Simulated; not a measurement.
**What other settings do to the phonons of NaCl (model cell, started as zinc blende)**

Which inputs matter for the phonons of NaCl (model cell, started as zinc blende), and which break the run?

Program: an electronic-structure code. Level of theory: DFT PBE, scalar-relativistic, plane waves, PAW; PAW set soft_1. Results are calculated unless marked as measured.

Most raw output is cut from this account.

The structure was built from a prototype and need not be the compound's stable phase.

**1. Starting point**

It takes space group F-43m (No. 216, cubic). Conventional cell: a = 6.254 Å, b = 6.254 Å, c = 6.254 Å, α = 90.00°, β = 90.00°, γ = 90.00°. Na has 4 Cl at 2.71 Å nearest. Cl has 4 Na at 2.71 Å nearest. Farther neighbours and most contacts between anions are not listed.

**2. Linear response at the zone centre**

The cell comes from relaxations at this level that are not shown. The zone centre comes first: it holds the modes that light can see, as far as symmetry allows. The response to a homogeneous field gives the Born charges and the dielectric tensor, and its change with displacement the Raman tensors.

File input.yaml:

```yaml
crystal:
  lattice:
    - [0.0, 3.1271925821, 3.1271925821]
    - [3.1271925821, 0.0, 3.1271925821]
    - [3.1271925821, 3.1271925821, 0.0]
  atoms:
    - { symbol: Na, position: [0.0, 0.0, 0.0] }
    - { symbol: Cl, position: [0.25, 0.25, 0.25] }
kpoints:
  mp_grid: { grid: [8, 8, 8] }
hamiltonian:
  xc: pbe
  pseudopotentials: { kind: paw, paw: { folder: soft_1 } }
scf:
  occupations: { method: fixed }
output:
  eigenvalues: true
phonons:
  method: dfpt
  dielectric: true
  rigid_motions: translations
  raman: true
```

Command:

```sh
dft run input.yaml --threads 4 --pin off --max-ram 10240MiB --backend cpu --events-out ev --progress --plain --runs-dir out
```

It took 32 s on 4 threads of Intel Xeon Platinum 8488C (Sapphire Rapids), shared host; peak memory 0.81 GiB; 2 min of CPU time.

Numbers from this step:

| Item | Value |
| --- | --- |
| gap on the k-mesh | 4.850 eV |
| volume per atom | 30.58 Å³ |
| sum-rule residual before enforcement | 8.41e-4 eV/Å² |
| miss of the charge sum rule | 4.10e-5 e |
| point group | -43m |
| highest optical mode at the zone centre (no LO-TO term) | 184.7 cm⁻¹ |
| lowest optical zone-centre mode | 184.7 cm⁻¹ |
| mean high-frequency dielectric constant | 2.074 |
| largest Born charge (third of the trace) | 1.011 e |
| mean static dielectric constant | 3.804 |
| top of the zone-centre spectrum with the field | 250.1 cm⁻¹ |

Without the LO-TO term. Patterns of degenerate modes are one choice out of their space. Modes at Γ, with each element's share of the kinetic energy:

```csv
mode,frequency (cm⁻¹),symmetry,Na %,Cl %
1,0.0,acoustic,39,61
2,0.0,acoustic,39,61
3,0.0,acoustic,39,61
4,184.7,T2,61,39
5,184.7,T2,61,39
6,184.7,T2,61,39
```

Displacements in mode 5 (184.7 cm⁻¹), the largest set to 1:
```
Na1  0.00  1.00 -0.01
Cl2  0.00 -0.65  0.01
```

Before it was imposed, the acoustic sum rule was missed by 8.4e-4 eV/Å² and the charge sum rule by 4.1e-5 e. Small misses are needed for a sound result but don't prove that mesh and cutoff are converged. The lowest optical mode is real, 185 cm⁻¹.

**3. Response at finite wavevector**

Stability and thermal properties need the whole zone. Linear response on a 4×4×4 q mesh gives force constants as far as a supercell of that size would, and the tensors from the zone-centre run are typed in so that the long-range dipole term is interpolated apart.

input.yaml, the sections that differ from step 2:

```yaml
phonons:
  method: dfpt
  qmesh: [4, 4, 4]
  temperatures: { t_max: 1000, t_step: 50 }
  qpath:
    path:
      - [[0.0, 0.0, 0.0], [-0.5, -0.5, 0.0], [-0.375, -0.375, 0.25]]
      - [[-0.375, 0.0, 0.375], [0.0, 0.0, 0.0], [0.0, 0.0, 0.5], [-0.5, -0.25, 0.25], [-0.5, -0.5, 0.0]]
    npoints: 10
  non_analytic_term:
    high_frequency_dielectric_tensor: [[2.0742, 0.0, 0.0], [0.0, 2.0742, 0.0], [0.0, 0.0, 2.0742]]
    born_effective_charges:
      - { species: Na, tensor: [[1.0111, 0.0, 0.0], [0.0, 1.0111, 0.0], [0.0, 0.0, 1.0111]] }
      - { species: Cl, tensor: [[-1.0111, 0.0, 0.0], [0.0, -1.0111, 0.0], [0.0, 0.0, -1.0111]] }
    source: "zone-centre run at this cell"
# crystal, kpoints, hamiltonian, scf, output: as in step 2
```

Run time: 46 s. Hardware: 4 threads; peak memory 1.1 GiB; 2.9 min of CPU time.

This step gave:

| Quantity | Value |
| --- | --- |
| sum-rule residual before enforcement | 2.85e-4 eV/Å² |
| lowest frequency on the path | 0 cm⁻¹ |
| highest frequency on the path or at a solved wavevector | 250.1 cm⁻¹ |
| mean frequency | 136.9 cm⁻¹ |
| Debye temperature (second moment) | 279 K |
| logarithmic mean frequency | 118.3 cm⁻¹ |
| lowest mode on the q mesh (acoustic modes at Γ apart) | 28.05 cm⁻¹ |
| zero-point energy per atom | 25.46 meV |
| heat capacity at 300 K | 23.90 J/(mol atoms K) |
| vibrational entropy at 300 K | 39.62 J/(mol atoms K) |
| edges of the widest gap between branches, on path and mesh | 156.8, 175.1 cm⁻¹ |

Frequencies (cm⁻¹) solved at each irreducible wavevector; negative means imaginary. Frequencies by wavevector, by row:

| q in reciprocal lattice units | star | mode 1 | mode 2 | mode 3 | mode 4 | mode 5 | mode 6 |
| --- | --- | --- | --- | --- | --- | --- | --- |
| 0 0 0 | 1 | 0 | 0 | 0 | 184.7 | 184.7 | 184.7 |
| 0 0 0.25 | 8 | 28.1 | 28.1 | 92.8 | 184.6 | 184.6 | 231.6 |
| 0 0 -0.5 | 4 | 39.3 | 39.3 | 156.8 | 184.6 | 184.6 | 193.3 |
| 0 0.25 0.25 | 6 | 47.8 | 47.8 | 89.5 | 185 | 185 | 231.9 |
| 0 0.25 -0.5 | 24 | 56.4 | 82.6 | 137.1 | 184.6 | 186.8 | 196.1 |
| 0 0.25 -0.25 | 12 | 41.8 | 86.1 | 119.6 | 184.1 | 188.9 | 204.1 |
| 0 -0.5 -0.5 | 3 | 68.8 | 68.8 | 154.4 | 184.7 | 184.7 | 192.9 |
| 0.25 -0.5 -0.25 | 6 | 86 | 90.4 | 144.2 | 175.1 | 186.8 | 188.4 |

Symmetry leaves 8 wavevectors to solve. The lowest mode among them, the acoustic zeros apart, lies at q = (0, 0, 0.25) and is real, 28.1 cm⁻¹.

**4. Test: the unrelaxed cell**

The change under test: the unrelaxed cell. Away from rest the second derivatives are not those of a minimum. Against the base run the input also has a 2×2×2 q mesh, its own field response in place of the typed tensors and a cap on SCF iterations.

File input.yaml:

```yaml
crystal:
  lattice:
    - [0.0, 3.07173, 3.07173]
    - [3.07173, 0.0, 3.07173]
    - [3.07173, 3.07173, 0.0]
  atoms:
    - { symbol: Na, position: [0.0, 0.0, 0.0] }
    - { symbol: Cl, position: [0.25, 0.25, 0.25] }
kpoints:
  mp_grid: { grid: [8, 8, 8] }
hamiltonian:
  xc: pbe
  pseudopotentials: { kind: paw, paw: { folder: soft_1 } }
scf:
  occupations: { method: fixed }
  max_iter: 60
output:
  eigenvalues: true
phonons:
  method: dfpt
  dielectric: true
  rigid_motions: translations
  qmesh: [2, 2, 2]
  temperatures: { t_max: 1000, t_step: 50 }
  qpath:
    path:
      - [[0.0, 0.0, 0.0], [-0.5, -0.5, 0.0], [-0.375, -0.375, 0.25]]
      - [[-0.375, 0.0, 0.375], [0.0, 0.0, 0.0], [0.0, 0.0, 0.5], [-0.5, -0.25, 0.25], [-0.5, -0.5, 0.0]]
    npoints: 10
```

The job ended after 12 s (4 threads; peak memory 0.68 GiB).

The run finished. A setting was moved off its sound value on purpose, so it serves as a test and not as the result.

The fault put into the input: phonons at the unrelaxed input cell.

**5. Test: symmetry off**

The change under test: symmetry off. The result should not change, only the cost. Against the base run the input also has no typed dielectric and Born tensors and no q mesh.

input.yaml, the sections that differ from step 4:

```yaml
crystal:
  lattice:
    - [0.0, 3.1271925821, 3.1271925821]
    - [3.1271925821, 0.0, 3.1271925821]
    - [3.1271925821, 3.1271925821, 0.0]
  atoms:
    - { symbol: Na, position: [0.0, 0.0, 0.0] }
    - { symbol: Cl, position: [0.25, 0.25, 0.25] }
  symmetry: { detect: false }
scf:
  occupations: { method: fixed }
phonons:
  method: dfpt
# kpoints, hamiltonian, output: as in step 4
```

Elapsed: 18 s, on 4 threads; peak memory 0.82 GiB.

This step gave:

```
sum-rule residual before enforcement : 8.66e-4 eV/Å²
```

Without the LO-TO term. Patterns of degenerate modes are one choice out of their space. The modes at Γ (shares of kinetic energy by element, %):

```csv
mode,frequency (cm⁻¹),symmetry,Na %,Cl %
1,0.0,acoustic,39,61
2,0.0,acoustic,39,61
3,0.0,acoustic,39,61
4,184.7,T2,61,39
5,184.7,T2,61,39
6,184.7,T2,61,39
```

With symmetry off the modes at Γ move by less than 0.1 cm⁻¹.

**6. Test: cold smearing 0.2 eV**

The change under test: cold smearing 0.2 eV. Smearing changes how the states near the Fermi level or the gap screen a displacement. Against the base run the input also has a 2×2×2 q mesh and no typed dielectric and Born tensors.

Edit input.yaml of step 5 so:

```diff
@@ -8,3 +8,2 @@
     - { symbol: Cl, position: [0.25, 0.25, 0.25] }
-  symmetry: { detect: false }
 kpoints:
@@ -15,3 +14,3 @@
 scf:
-  occupations: { method: fixed }
+  occupations: { method: cold, width: 0.2 }
 output:
@@ -20 +19,8 @@
   method: dfpt
+  qmesh: [2, 2, 2]
+  temperatures: { t_max: 1000, t_step: 50 }
+  qpath:
+    path:
+      - [[0.0, 0.0, 0.0], [-0.5, -0.5, 0.0], [-0.375, -0.375, 0.25]]
+      - [[-0.375, 0.0, 0.375], [0.0, 0.0, 0.0], [0.0, 0.0, 0.5], [-0.5, -0.25, 0.25], [-0.5, -0.5, 0.0]]
+    npoints: 10
```

Elapsed: 14 s, on 4 threads; peak memory 0.7 GiB.

Numbers from this step:

```
sum-rule residual before enforcement                       : 3.06e-4 eV/Å²
miss of the charge sum rule                                : 3.87e-5 e
logarithmic mean frequency                                 : 118.6 cm⁻¹
lowest mode on the q mesh (acoustic modes at Γ apart)      : 39.31 cm⁻¹
heat capacity at 300 K                                     : 23.91 J/(mol atoms K)
vibrational entropy at 300 K                               : 39.55 J/(mol atoms K)
edges of the widest gap between branches, on path and mesh : 156.8, 170.3 cm⁻¹
```

Frequencies (cm⁻¹) solved at each irreducible wavevector; negative means imaginary. Frequencies by wavevector, by row:

```
q in reciprocal lattice units  star  mode 1  mode 2  mode 3  mode 4  mode 5  mode 6
                        0 0 0     1       0       0       0   184.7   184.7   184.7
                     0 0 -0.5     4    39.3    39.3   156.8   184.6   184.6   193.3
                  0 -0.5 -0.5     3    68.8    68.8   154.4   184.7   184.7   192.9
```

Without the LO-TO term. Patterns of degenerate modes are one choice out of their space. The modes at Γ (shares of kinetic energy by element, %):

```csv
mode,frequency (cm⁻¹),symmetry,Na %,Cl %
1,0.0,acoustic,39,61
2,0.0,acoustic,39,61
3,0.0,acoustic,39,61
4,184.7,T2,61,39
5,184.7,T2,61,39
6,184.7,T2,61,39
```

With cold smearing 0.2 eV the modes at Γ move by less than 0.1 cm⁻¹. The gap is many times the width, so the smearing changes the occupations by next to nothing.

**7. What came out**

| Item | Value |
| --- | --- |
| highest optical mode at the zone centre (no LO-TO term), base | 185 cm⁻¹ |
| lowest optical zone-centre mode, base | 185 cm⁻¹ |
| highest optical mode at the zone centre (no LO-TO term), symmetry off | 185 cm⁻¹ |
| lowest optical zone-centre mode, symmetry off | 185 cm⁻¹ |
| highest optical mode at the zone centre (no LO-TO term), cold smearing 0.2 eV | 185 cm⁻¹ |
| lowest optical zone-centre mode, cold smearing 0.2 eV | 185 cm⁻¹ |

**Reading.** Of the tests that ran, the largest move (19.9 cm⁻¹) comes with the unrelaxed cell. With the unrelaxed cell the modes at Γ move by up to 19.9 cm⁻¹, and the result is not to be trusted. With symmetry off the modes at Γ move by less than 0.1 cm⁻¹. With cold smearing 0.2 eV the modes at Γ move by less than 0.1 cm⁻¹. The gap is many times the width, so the smearing changes the occupations by next to nothing. The program warns that the interpolation holds no quadrupole term, so branches close to Γ can be off in this crystal. The starting cell was built on a prototype and not taken from a measurement, so the phase need not exist. These are harmonic frequencies at zero temperature: anharmonic shifts, linewidths and thermal expansion are left out.

[Logs are printed without paths, hosts, clocks, repeated set-up lines and the standing remarks that a program may print on its own settings, such as how far it seeks lower states.]

[Hosts, paths, dates, database ids (printed as entryN), source tags and the programs' standing remarks are cut or masked in the printed files.]
